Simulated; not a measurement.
# Simulated STM of Ru(0001)-c(4x2)-Mn surface alloy

What would an STM show on Ru(0001)-c(4x2)-Mn surface alloy at several biases?

Method: plane-wave DFT, LDA, built-in PAW, in the first sound run; inputs show where later runs differ.

## 1. The starting structure

The cell holds 16 atoms: 15 Ru and 1 Mn. Cell: a = 5.400 Å, b = 4.677 Å, c = 23.715 Å, α = 90.0°, β = 90.0°, γ = 90.0°. Vacuum lies along c.

As a file:

```cif
data_structure
_symmetry_space_group_name_H-M 'P 1'
_symmetry_Int_Tables_number 1
_cell_length_a 5.4000
_cell_length_b 4.6765
_cell_length_c 23.7152
_cell_angle_alpha 90.000
_cell_angle_beta 90.000
_cell_angle_gamma 90.000
_cell_volume 598.89
loop_
_atom_site_label
_atom_site_type_symbol
_atom_site_fract_x
_atom_site_fract_y
_atom_site_fract_z
_atom_site_occupancy
Ru1 Ru 0.00000 0.33333 0.35842 1
Ru2 Ru 0.25000 0.83333 0.35842 1
Ru3 Ru 0.50000 0.33333 0.35842 1
Ru4 Ru 0.75000 0.83333 0.35842 1
Ru5 Ru 0.00000 0.00000 0.44859 1
Ru6 Ru 0.25000 0.50000 0.44859 1
Ru7 Ru 0.50000 0.00000 0.44859 1
Ru8 Ru 0.75000 0.50000 0.44859 1
Ru9 Ru 0.00000 0.33333 0.53876 1
Ru10 Ru 0.25000 0.83333 0.53876 1
Ru11 Ru 0.50000 0.33333 0.53876 1
Ru12 Ru 0.75000 0.83333 0.53876 1
Ru13 Ru 0.00000 0.00000 0.62893 1
Ru14 Ru 0.25000 0.50000 0.62893 1
Ru15 Ru 0.50000 0.00000 0.62893 1
Mn16 Mn 0.75000 0.50000 0.64158 1
```

## 2. Relaxing the slab

The structure is relaxed first, because levels and dipoles at a surface follow the positions of the outer atoms.

Contents of input.yaml:

```yaml
crystal:
  lattice:
    - [5.4, 0.0, 0.0]
    - [0.0, 4.6765371804, 0.0]
    - [0.0, 0.0, 23.7152]
  atoms:
    - { symbol: Ru, position: [0.0, 0.33333333, 0.3584199163] }
    - { symbol: Ru, position: [0.25, 0.83333333, 0.3584199163] }
    - { symbol: Ru, position: [0.5, 0.33333333, 0.3584199163] }
    - { symbol: Ru, position: [0.75, 0.83333333, 0.3584199163] }
    - { symbol: Ru, position: [0.0, 0.0, 0.4485899339] }
    - { symbol: Ru, position: [0.25, 0.5, 0.4485899339] }
    - { symbol: Ru, position: [0.5, 0.0, 0.4485899339] }
    - { symbol: Ru, position: [0.75, 0.5, 0.4485899339] }
    - { symbol: Ru, position: [0.0, 0.33333333, 0.5387599514] }
    - { symbol: Ru, position: [0.25, 0.83333333, 0.5387599514] }
    - { symbol: Ru, position: [0.5, 0.33333333, 0.5387599514] }
    - { symbol: Ru, position: [0.75, 0.83333333, 0.5387599514] }
    - { symbol: Ru, position: [0.0, 0.0, 0.628929969] }
    - { symbol: Ru, position: [0.25, 0.5, 0.628929969] }
    - { symbol: Ru, position: [0.5, 0.0, 0.628929969] }
    - { symbol: Mn, position: [0.75, 0.5, 0.6415800837], spin: 3.5 }
magnetization:
  spin_polarized: true
kpoints:
  mp_grid: { grid: [5, 6, 1] }
hamiltonian:
  xc: lda
scf:
  occupations: { method: fermi_dirac, width: 0.1 }
  convergence: { dr2_threshold: 1.0e-08 }
efield:
  axis: 3
  dipole_correction: true
  ramp_position: 0.97
  ramp_width: 0.06
relax:
  f_tol: 0.015
  max_steps: 90
  constraints: [{ sites: [0, 1, 2, 3, 4, 5, 6, 7] }]
output:
  write_potential: true
  write_density: true
  volumetric_format: npy
```

Started as:

```sh
dft run input.yaml --threads 4 --pin off --max-ram 12288MiB --backend cpu --events-out ev --progress --plain --runs-dir out
```

Numbers of over 12 decimals in the logs are rounded to 6 here.

The program printed:

```text
Engine: dft, x86_64-unknown-linux-gnu
Pseudopotentials: kind: paw
Pseudopotential: Ru, paw, valence charge 16, recommended cutoff 420 eV (normal), Ru.paw
Pseudopotential: Mn, paw, valence charge 15, recommended cutoff 420 eV (normal), Mn.paw
Functional definition: SPW92
  exchange = slater_x
  correlation = pw_c
Crystal: 16 atoms, lattice volume = 598.887 Å³
Basis set: ecut = 420 eV, 11671 PW (Γ)
Bands: 156, of which v1, the nominal top of the filled ones, is band 128 counted from 1 (127 counted from 0)
Symmetry: 2 space group operations
k-points: 12 of 30 (time reversal used)
Non-local potential: Ru, projectors of the file, l = 0: 3, l = 1: 2, l = 2: 2, l = 3: 1
Non-local potential: Mn, projectors of the file, l = 0: 3, l = 1: 2, l = 2: 3, l = 3: 1
PAW form: soft (Blöchl's): semilocal exchange-correlation on the pseudo side does not see the compensation charge
PAW frozen core: Ru, regenerated for the run's functional, and the local potential with it (the file was generated under x = pbe(κ = 0.804, μ = 0.219515), c = pbe(β = 0.066725))
PAW frozen core: Mn, regenerated for the run's functional, and the local potential with it (the file was generated under x = pbe(κ = 0.804, μ = 0.219515), c = pbe(β = 0.066725))
PAW one-centre angular grid: Ru, 590 points (default); XC on 64 Gauss nodes
PAW one-centre angular grid: Mn, 590 points (default); XC on 64 Gauss nodes
Initial density: superposition of atomic densities (neutral atoms: chi_scale 0, normalization atom)
Starting moments: Σ|m| = 3.5 μB on 1 of 16 sites
Initial wavefunctions: pseudopotential atomic-orbital guess
Functional: x = slater, c = lda
SCF iter   1: F=—  HF=-90216.345448 eV  |F-HF|=—  |Δ(HF+E_count)|=         —  Δρ=3.86e-2 (↑3.86e-2 ↓3.79e-2)  dr2=4.91e1  dr2_m=9.33e-2  M=3.168 μB ∫|m|=3.938 μB  β_m=1.00  ethr=3.10e-3  p=-0.000 e·Å  D=-6.73e-8 V/Å  ΔV_dip=0.00 eV  dr2_dipole=1.96e0  V_vac-E_F(+/−)=6.20/6.20 eV  ⟨swp⟩=7.8  Hψ=15911  notcnv=0  defer=4
Mixer restart at iter 1: flushing history
efield: sawtooth ramp at fractional position 0.9700 (set: `efield.ramp_position`, or a place that a band, a saddle search or an elastic batch's reference lends), width 0.0600; the density the first Hamiltonian is built on has a dipole p = -0.000 e·Å; the dipole correction subtracts the counter field D = -6.73e-8 V/Å, which shifts the + side's vacuum level by +0.00 eV against the − side's; the planar-averaged density in the ramp window peaks in size at 2.5e-6 e/Å³
preconditioner: auto → LDOS  [metal: Δε(μ)=0.009 eV  Ē_g=4.928 eV  σ=0.100 eV  W_gap=0.02  n_scr=126 (ndim 8)  ℏωp=17.1 eV  f_vac=0.566  D(μ)=17.53/eV (n_scr^D=120)]
spin=Collinear: LDOS preconditioning applied to the charge; magnetization (m = ρ↑ − ρ↓) channel mixes plain (no charge-response kernel on spin).
SCF iter   2: F=—  HF=-90206.599609 eV  |F-HF|=—  |Δ(HF+E_count)|=    9.75e0  Δρ=1.77e-2 (↑1.77e-2 ↓1.72e-2)  dr2=1.03e1  dr2_m=7.87e-3  M=3.108 μB ∫|m|=4.154 μB  β_m=0.40  ethr=3.10e-3  p=0.004 e·Å  D=1.12e-3 V/Å  ΔV_dip=-0.03 eV  dr2_dipole=6.26e-1  V_vac-E_F(+/−)=5.96/5.98 eV  ⟨swp⟩=2.3  Hψ=7632  notcnv=0  defer=18
density mixer auto → msr1: a metal under ldos (density of states about μ 2.22 of a free-electron gas's, 126 screened modes)
SCF iter   3: F=—  HF=-90204.696117 eV  |F-HF|=—  |Δ(HF+E_count)|=    1.90e0  Δρ=5.52e-3 (↑5.52e-3 ↓5.47e-3)  dr2=4.16e-1  dr2_m=1.33e-2  M=3.071 μB ∫|m|=4.336 μB  β_m=0.50  ethr=3.10e-3  p=0.015 e·Å  D=4.59e-3 V/Å  ΔV_dip=-0.11 eV  dr2_dipole=6.17e-3  V_vac-E_F(+/−)=5.69/5.80 eV  ⟨swp⟩=2.2  Hψ=6323  notcnv=0  defer=18
SCF iter   4: F=—  HF=-90204.687889 eV  |F-HF|=—  |Δ(HF+E_count)|=   8.23e-3  Δρ=2.08e-3 (↑2.08e-3 ↓2.05e-3)  dr2=7.02e-2  dr2_m=4.30e-3  M=3.077 μB ∫|m|=4.387 μB  β_m=0.57  ethr=1.63e-4  p=0.022 e·Å  D=6.52e-3 V/Å  ΔV_dip=-0.15 eV  dr2_dipole=7.20e-5  V_vac-E_F(+/−)=5.47/5.63 eV  ⟨swp⟩=2.5  Hψ=6493  notcnv=0  defer=20
SCF iter   5: F=—  HF=-90204.701005 eV  |F-HF|=—  |Δ(HF+E_count)|=         —  Δρ=1.04e-3 (↑8.78e-4 ↓1.04e-3)  dr2=6.81e-3  dr2_m=3.66e-3  M=3.125 μB ∫|m|=4.455 μB  β_m=0.57  ethr=2.75e-5  p=0.028 e·Å  D=8.57e-3 V/Å  ΔV_dip=-0.20 eV  dr2_dipole=4.48e-4  V_vac-E_F(+/−)=5.33/5.53 eV  ⟨swp⟩=2.4  Hψ=6870  notcnv=0  defer=20
SCF iter   6: F=—  HF=-90204.701601 eV  |F-HF|=—  |Δ(HF+E_count)|=   5.95e-4  Δρ=4.31e-4 (↑4.31e-4 ↓4.05e-4)  dr2=9.15e-4  dr2_m=7.00e-4  M=3.125 μB ∫|m|=4.459 μB  β_m=0.78  ethr=2.67e-6  p=0.030 e·Å  D=9.19e-3 V/Å  ΔV_dip=-0.22 eV  dr2_dipole=6.71e-6  V_vac-E_F(+/−)=5.28/5.50 eV  ⟨swp⟩=2.5  Hψ=5792  notcnv=0  defer=20
SCF iter   7: F=—  HF=-90204.701854 eV  |F-HF|=—  |Δ(HF+E_count)|=   2.53e-4  Δρ=1.13e-4 (↑1.13e-4 ↓1.01e-4)  dr2=3.33e-4  dr2_m=3.85e-6  M=3.122 μB ∫|m|=4.463 μB  β_m=0.64  ethr=3.59e-7  p=0.032 e·Å  D=9.61e-3 V/Å  ΔV_dip=-0.23 eV  dr2_dipole=1.93e-6  V_vac-E_F(+/−)=5.24/5.47 eV  ⟨swp⟩=2.4  Hψ=6914  notcnv=0  defer=20
SCF iter   8: F=—  HF=-90204.701785 eV  |F-HF|=—  |Δ(HF+E_count)|=   6.94e-5  Δρ=3.41e-5 (↑3.41e-5 ↓3.16e-5)  dr2=3.45e-5  dr2_m=2.42e-6  M=3.124 μB ∫|m|=4.465 μB  β_m=0.66  ethr=1.31e-7  p=0.032 e·Å  D=9.68e-3 V/Å  ΔV_dip=-0.23 eV  dr2_dipole=2.43e-7  V_vac-E_F(+/−)=5.24/5.47 eV  ⟨swp⟩=3.2  Hψ=7642  notcnv=0  defer=20
SCF iter   9: F=—  HF=-90204.701788 eV  |F-HF|=—  |Δ(HF+E_count)|=   3.24e-6  Δρ=1.29e-5 (↑1.29e-5 ↓1.17e-5)  dr2=3.90e-6  dr2_m=4.77e-7  M=3.123 μB ∫|m|=4.466 μB  β_m=0.72  ethr=1.35e-8  p=0.032 e·Å  D=9.73e-3 V/Å  ΔV_dip=-0.23 eV  dr2_dipole=1.21e-9  V_vac-E_F(+/−)=5.23/5.47 eV  ⟨swp⟩=2.2  Hψ=5687  notcnv=0  defer=20
SCF iter  10: F=—  HF=-90204.701789 eV  |F-HF|=—  |Δ(HF+E_count)|=   1.39e-6  Δρ=6.96e-6 (↑5.65e-6 ↓6.96e-6)  dr2=1.50e-6  dr2_m=1.17e-7  M=3.122 μB ∫|m|=4.467 μB  β_m=0.63  ethr=1.53e-9  p=0.032 e·Å  D=9.76e-3 V/Å  ΔV_dip=-0.23 eV  dr2_dipole=1.71e-7  V_vac-E_F(+/−)=5.23/5.46 eV  ⟨swp⟩=3.2  Hψ=7326  notcnv=0  defer=20
SCF iter  11: F=—  HF=-90204.701789 eV  |F-HF|=—  |Δ(HF+E_count)|=   6.48e-8  Δρ=3.62e-6 (↑2.98e-6 ↓3.62e-6)  dr2=1.23e-7  dr2_m=4.86e-8  M=3.122 μB ∫|m|=4.468 μB  β_m=0.62  ethr=5.86e-10  p=0.032 e·Å  D=9.76e-3 V/Å  ΔV_dip=-0.23 eV  dr2_dipole=1.76e-8  V_vac-E_F(+/−)=5.23/5.46 eV  ⟨swp⟩=2.4  Hψ=5657  notcnv=0  defer=20
SCF iter  12: F=—  HF=-90204.701789 eV  |F-HF|=—  |Δ(HF+E_count)|=   1.29e-8  Δρ=2.13e-6 (↑2.13e-6 ↓1.86e-6)  dr2=2.99e-8  dr2_m=1.93e-8  M=3.121 μB ∫|m|=4.468 μB  β_m=0.64  ethr=4.81e-11  p=0.032 e·Å  D=9.77e-3 V/Å  ΔV_dip=-0.23 eV  dr2_dipole=1.76e-9  V_vac-E_F(+/−)=5.23/5.46 eV  ⟨swp⟩=3.1  Hψ=7447  notcnv=0  defer=20
[...]
density mixer auto → msr1: a metal under ldos (density of states about μ 2.33 of a free-electron gas's, 126 screened modes)
SCF iter   3: F=—  HF=-90205.370898 eV  |F-HF|=—  |Δ(HF+E_count)|=   4.42e-6  Δρ=2.86e-5 (↑2.86e-5 ↓2.55e-5)  dr2=6.38e-6  dr2_m=2.07e-6  M=1.825 μB ∫|m|=3.346 μB  β_m=0.65  ethr=1.39e-8  p=0.029 e·Å  D=8.65e-3 V/Å  ΔV_dip=-0.21 eV  dr2_dipole=8.09e-7  V_vac-E_F(+/−)=5.24/5.44 eV  ⟨swp⟩=2.1  Hψ=5187  notcnv=0  defer=26
SCF iter   4: F=—  HF=-90205.370899 eV  |F-HF|=—  |Δ(HF+E_count)|=   9.08e-7  Δρ=6.30e-6 (↑5.85e-6 ↓6.30e-6)  dr2=1.93e-6  dr2_m=3.74e-8  M=1.825 μB ∫|m|=3.346 μB  β_m=0.54  ethr=2.50e-9  p=0.029 e·Å  D=8.65e-3 V/Å  ΔV_dip=-0.21 eV  dr2_dipole=4.33e-8  V_vac-E_F(+/−)=5.24/5.44 eV  ⟨swp⟩=2.2  Hψ=6150  notcnv=0  defer=26
SCF iter   5: F=—  HF=-90205.370899 eV  |F-HF|=—  |Δ(HF+E_count)|=   3.11e-7  Δρ=1.73e-6 (↑1.73e-6 ↓1.50e-6)  dr2=4.62e-8  dr2_m=9.22e-9  M=1.825 μB ∫|m|=3.346 μB  β_m=0.56  ethr=7.56e-10  p=0.029 e·Å  D=8.65e-3 V/Å  ΔV_dip=-0.21 eV  dr2_dipole=8.39e-9  V_vac-E_F(+/−)=5.24/5.44 eV  ⟨swp⟩=3.1  Hψ=6894  notcnv=0  defer=26
SCF iter   6: F=—  HF=-90205.370899 eV  |F-HF|=—  |Δ(HF+E_count)|=   2.19e-8  Δρ=5.41e-7 (↑5.41e-7 ↓4.49e-7)  dr2=3.13e-9  dr2_m=7.76e-10  M=1.825 μB ∫|m|=3.346 μB  β_m=0.57  ethr=1.81e-11  p=0.029 e·Å  D=8.66e-3 V/Å  ΔV_dip=-0.21 eV  dr2_dipole=4.87e-10  V_vac-E_F(+/−)=5.24/5.44 eV  ⟨swp⟩=2.8  Hψ=6830  notcnv=0  defer=26
SCF iter   7: F=—  HF=-90205.370899 eV  |F-HF|=—  |Δ(HF+E_count)|=   3.23e-9  Δρ=2.68e-7 (↑2.52e-7 ↓2.68e-7)  dr2=5.29e-10  dr2_m=2.96e-10  M=1.825 μB ∫|m|=3.346 μB  β_m=0.61  ethr=1.23e-12  p=0.029 e·Å  D=8.66e-3 V/Å  ΔV_dip=-0.21 eV  dr2_dipole=9.20e-15  V_vac-E_F(+/−)=5.24/5.44 eV  ⟨swp⟩=3.1  Hψ=7301  notcnv=0  defer=26
SCF iter   8: F=-90205.370899 eV  HF=-90205.370899 eV  |F-HF|=3.20e-9  |Δ(HF+E_count)|=  8.59e-10  Δρ=2.93e-7 (↑2.66e-7 ↓2.93e-7)  dr2=3.01e-9  dr2_m=8.02e-11  M=1.825 μB ∫|m|=3.346 μB  ethr=1.00e-12  p=0.029 e·Å  D=8.66e-3 V/Å  ΔV_dip=-0.21 eV  dr2_dipole=4.02e-10  V_vac-E_F(+/−)=5.24/5.44 eV  ⟨swp⟩=6.2  Hψ=21743  notcnv=0
SCF 6 converged in 8 iterations: F = -90205.370899 eV  dr2 = 3.01e-9
relax step   6: F+E_penalty+E_count = -90205.37089911 eV  Δ(F+E_penalty+E_count) = -2.010e-4 eV  max|allowed force component| = 3.287e-3 eV/Å  Δτ_max = 0.0028 Å  (8 SCF iters, accepted)
NSCF: frozen V_eff on 12 k-points
the band table was solved once a step of the walk had ended and its energy, with any forces and stress, was formed, with the checks that follow a solve (15320 applications of the Hamiltonian). They found nothing against the state; the energy, forces and stress were not computed again (output.eigenvalues in the input reference)
WARN: The output density's exchange-correlation potential varies sharply where the density is thin. Do not read a vacuum level from v_tot or v_xc, or from such a field of the output density. On a cell that repeats whose density bears no net charge and no dipole along the vacuum's axis use v_es (v_loc + v_h of the components); under efield.dipole_correction with no amplitude use v_es + v_field, which holds any externa [...]
SCF converged after 8 iterations
Magnetization: 1.8253 μB (128.4126 up, 126.5874 down)
Absolute magnetization: 3.3483 μB (∫|ρ↑−ρ↓|, with the PAW one-centre terms)
Spin contamination: 0.9763 ħ² per cell (⟨S²⟩ above its minimum at these occupations)
Per-site moments (μB) at R_I (Å): [(-0.00056285, 1.091587), (0.062719, 1.091587), (-0.00056285, 1.091587), (0.037990, 1.091587), (-0.014366, 1.078720), (-0.035461, 1.077270), (-0.014366, 1.078720), (0.048266, 1.073399), (-0.062005, 1.029831), (-0.031470, 1.050933), (-0.062005, 1.029831), (-0.068237, 1.031997), (-0.126509, 1.050084), (-0.081357, 1.050933), (-0.126509, 1.050084), (2.193678, 1.029831)]
Free energy (F): -90205.370899 eV
Harris-Foulkes:  -90205.370899 eV  (|F-HF|=3.20e-9)
Internal energy: -90204.746495 eV  (E = F + TS)
E sigma→0 (E₀):  -90205.058697 eV
Entropy (-TS):   -0.624405 eV (-39.025 meV/atom)
Fermi energy:    4.901095 eV
Dipole field:    D = 0.008673 V/Å  (p = 0.028704 e·Å, saw-weighted, corrected)
Work function:   Φ+ = 5.2385 eV   Φ− = 5.4442 eV
Levels:          The Fermi level and band energies are counted from a zero that moves with the ramp; work functions are not
--- Per-component energies (eV) ---
  E_band       = -5606.656606
  E_kinetic    = 8010.790820
  E_local      = -417011.288205  (includes V_loc(G=0)·N_el)
  E_nonlocal   = 5479.974209
  E_hartree    = 202649.969951
  E_xc         = -2943.937312
  E_vxc        = -3713.104115  (∫ρ·V_xc dr)
  E_paw        = -51364.399114  (= ΣΔE_a)
  E_vpaw       = -3673.438390  (= ΣTr[D̂ρ^β])
  E_aug_tail   = -0.003530  (compensation charges beyond the density's cutoff)
  E_efield     = 0.000124  (sawtooth field / dipole correction)
  E_vefield    = 0.477460  (∫n·V_field dr)
  E_ewald      = 164965.187335
  E_core_change = 8.959227  (= ΣΔE_core)
  E_smearing   = -0.624405  (= −TS)
  E_closure    = 0.000000  (closes the sum)
  Σ components = -90205.370899   (vs F -90205.370899, Δ=0.00e0)
--- Forces (eV/Å), atoms counted from 1 ---
  atom   1  Ru     0.00061966    -0.00284408     1.05522860
  atom   2  Ru     0.00000000    -0.00943107     1.16259831
  atom   3  Ru    -0.00061966    -0.00284408     1.05522860
  atom   4  Ru     0.00000000     0.00419526     1.14457588
  atom   5  Ru    -0.00802511     0.00321601    -1.11396632
  atom   6  Ru     0.00000000     0.02124975    -1.14340871
  atom   7  Ru     0.00802511     0.00321601    -1.11396632
  atom   8  Ru     0.00000000    -0.01592192    -1.04780155
  atom   9  Ru    -0.00064611     0.00102762    -0.00070030
  atom  10  Ru     0.00000000    -0.00291415     0.00118668
  atom  11  Ru     0.00064611     0.00102762    -0.00070030
  atom  12  Ru     0.00000000     0.00040535     0.00121738
  atom  13  Ru    -0.00259662     0.00116621    -0.00185826
  atom  14  Ru     0.00000000    -0.00149508     0.00328735
  atom  15  Ru     0.00259662     0.00116621    -0.00185826
  atom  16  Mn     0.00000000    -0.00100283     0.00085684
  max |Σ_I F_I| component: 2.17e-4 eV/Å
--- Band table (eV; the first three rows and the last of 24) ---
  k-point 0 ↑: bands = [... 124 lower, 4.8821, 4.9742, 4.9929, 5.0515, 5.0782, 5.1067, 5.1454, 5.3616, ... 24 higher]
  k-point 1 ↑: bands = [... 124 lower, 4.6574, 4.8071, 4.8395, 5.0336, 5.1478, 5.3254, 5.3281, 5.3519, ... 24 higher]
  k-point 2 ↑: bands = [... 124 lower, 4.8187, 4.8408, 4.9594, 5.1203, 5.2967, 5.3057, 5.3762, 5.3824, ... 24 higher]
  k-point 11 ↓: bands = [... 124 lower, 4.7318, 4.7864, 4.9387, 5.0051, 5.0923, 5.1811, 5.3030, 5.3629, ... 24 higher]
--- Relaxed structure (6 steps of the walk, 6 accepted, 0 SCFs on fresh bases) ---
  F+E_penalty+E_count = -90205.37089911 eV   max|allowed force component| = 3.287e-3 eV/Å
  atoms:
    - { symbol: Ru, position: [0.0, 0.33333333, 0.358420] }
    - { symbol: Ru, position: [0.25, 0.83333333, 0.358420] }
    - { symbol: Ru, position: [0.5, 0.33333333, 0.358420] }
    - { symbol: Ru, position: [0.750000, 0.83333333, 0.358420] }
    - { symbol: Ru, position: [0.0, 0.0, 0.4485899339] }
    - { symbol: Ru, position: [0.25, 0.5, 0.4485899339] }
    - { symbol: Ru, position: [0.5, 0.0, 0.4485899339] }
    - { symbol: Ru, position: [0.750000, 0.5, 0.4485899339] }
    - { symbol: Ru, position: [-0.00375025, 0.335167, 0.537216] }
    - { symbol: Ru, position: [0.25, 0.832493, 0.537065] }
    - { symbol: Ru, position: [0.503750, 0.335167, 0.537216] }
    - { symbol: Ru, position: [0.750000, 0.829343, 0.537032] }
    - { symbol: Ru, position: [-0.00242322, 0.000615291, 0.621907] }
    - { symbol: Ru, position: [0.25, 0.498559, 0.621947] }
    - { symbol: Ru, position: [0.502423, 0.000615291, 0.621907] }
    - { symbol: Mn, position: [0.750000, 0.500031, 0.620170] }
```

Elapsed: 7.1 min, on 4 threads of Intel Xeon Platinum 8259CL at 2.50GHz (Skylake/Cascade Lake), shared host; peak memory 2.9 GiB; 27 min of CPU time.

Relaxation path:

| step | energy less that of the first step (eV) | largest force component (eV/Å) |
| --- | --- | --- |
| 1 | 0.0000 | 1.2517 |
| 2 | -0.4514 | 1.0843 |
| 3 | -0.6283 | 0.5316 |
| 4 | -0.6613 | 0.3333 |
| 5 | -0.6689 | 0.0397 |
| 6 | -0.6691 | 0.0033 |

Forces are held to the 2 operations that the run works with; a distortion that breaks them can't arise in this run.

The atoms that moved most (Å):

| atom | dx | dy | dz | length |
| --- | --- | --- | --- | --- |
| Mn16 | 0.000 | 0.000 | -0.508 | 0.508 |
| Ru13 | -0.013 | 0.003 | -0.167 | 0.167 |
| Ru15 | 0.013 | 0.003 | -0.167 | 0.167 |
| Ru14 | 0.000 | -0.007 | -0.166 | 0.166 |
| Ru12 | 0.000 | -0.019 | -0.041 | 0.045 |
| Ru11 | 0.020 | 0.009 | -0.037 | 0.043 |
| Ru9 | -0.020 | 0.009 | -0.037 | 0.043 |
| Ru10 | 0.000 | -0.004 | -0.040 | 0.040 |

Numbers from this step:

| Item | Value |
| --- | --- |
| energy at zero smearing | -90205.0587 eV |
| total moment | 1.825 μB |
| work function, upper face | 5.238 eV |
| work function, lower face | 5.444 eV |
| dipole along the normal | 0.02870 e·Å |
| step between the vacuum levels | -0.2057 eV |

Site moment by atom:

| atom | site moment (μB) |
| --- | --- |
| Ru1 | 0.00 |
| Ru2 | 0.06 |
| Ru3 | 0.00 |
| Ru4 | 0.04 |
| Ru5 | -0.01 |
| Ru6 | -0.04 |
| Ru7 | -0.01 |
| Ru8 | 0.05 |
| Ru9 | -0.06 |
| Ru10 | -0.03 |
| Ru11 | -0.06 |
| Ru12 | -0.07 |
| Ru13 | -0.13 |
| Ru14 | -0.08 |
| Ru15 | -0.13 |
| Mn16 | 2.19 |

The relaxation took 6 steps and lowered the energy by 0.67 eV; the largest force on the free atoms ends at 0.0033 eV/Å.

The work function of the upper face is 5.24 eV.

[end of part 1 of 3]

[Logs are printed without paths, hosts, clocks, repeated set-up lines and the standing remarks that a program may print on its own settings, such as how far it seeks lower states.]

[Hosts, paths, dates, database ids (printed as entryN), source tags and the programs' standing remarks are cut or masked in the printed files.]
